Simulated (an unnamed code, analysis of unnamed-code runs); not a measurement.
Computed results, one entry a study.

## Spin states of V_Li in LiF (Fm-3m)

The cell holds 63 atoms: 31 Li and 32 F. Cell: a = 7.979 Å, b = 7.979 Å, c = 7.979 Å, α = 90.0°, β = 90.0°, γ = 90.0°. It derives from LiF (space group Fm-3m). Nearest the centre at fractional (0.500, 0.500, 0.500): F61 at 2.08 Å, F60 at 2.08 Å, F62 at 2.09 Å, F31 at 2.09 Å, F53 at 2.09 Å, F46 at 2.09 Å, Li57 at 2.75 Å, Li59 at 2.75 Å.

- method: plane-wave PAW DFT, r2SCAN; single point of a defect supercell from a chosen pattern of moments, total moment held (and 1 further level or step)
- program: the unnamed code and analysis of the unnamed code runs 0.2.0
- settings of one run: cutoff 500 eV, 1×1×1 k-mesh, smearing width 0.01 eV, host energy dense -509.166 eV/atom, host miss at planned k 0.00319918 eV/atom, planned k 1x1x1 Gamma-centred, pattern (1, 0, 1, 1), neighbours (60, 59, 61, 30), PAW set soft 2, cell from the host's, relaxed in a run of its own
- cost: 8 runs, 5.2 min in all on 4 threads of Arm Neoverse V2, shared host (the runs of this entry)
- notes: The run is spin-polarised, with a total moment of 3.00 μB a cell (absolute 3.00). One k-point samples the zone, so gaps and level spacings can miss the band edges. The program’s warnings: locked moment state unchecked and stability check not made. Limits: sampling at the zone centre alone can move energies of charged and open-shell states by tenths of an eV or more in cells of this size; the images are only 8.0 Å apart; r2SCAN makes the gap too small and tends to spread out bound carriers.
- lowest total moment (r2SCAN): 1 μB
- next total moment (r2SCAN): 3 μB, 10.279 eV higher

Under r2SCAN the 6 starts end in 2 distinct energies; a total of 1 μB lies lowest, 10.279 eV under 3 μB. In the lowest state the spheres of these neighbours hold 0.29 of the 1 μB, so most of the spin lies outside them or farther off.

[Hosts, paths, dates, database ids (printed as entryN), source tags and the programs' standing remarks are cut or masked in the printed files.]
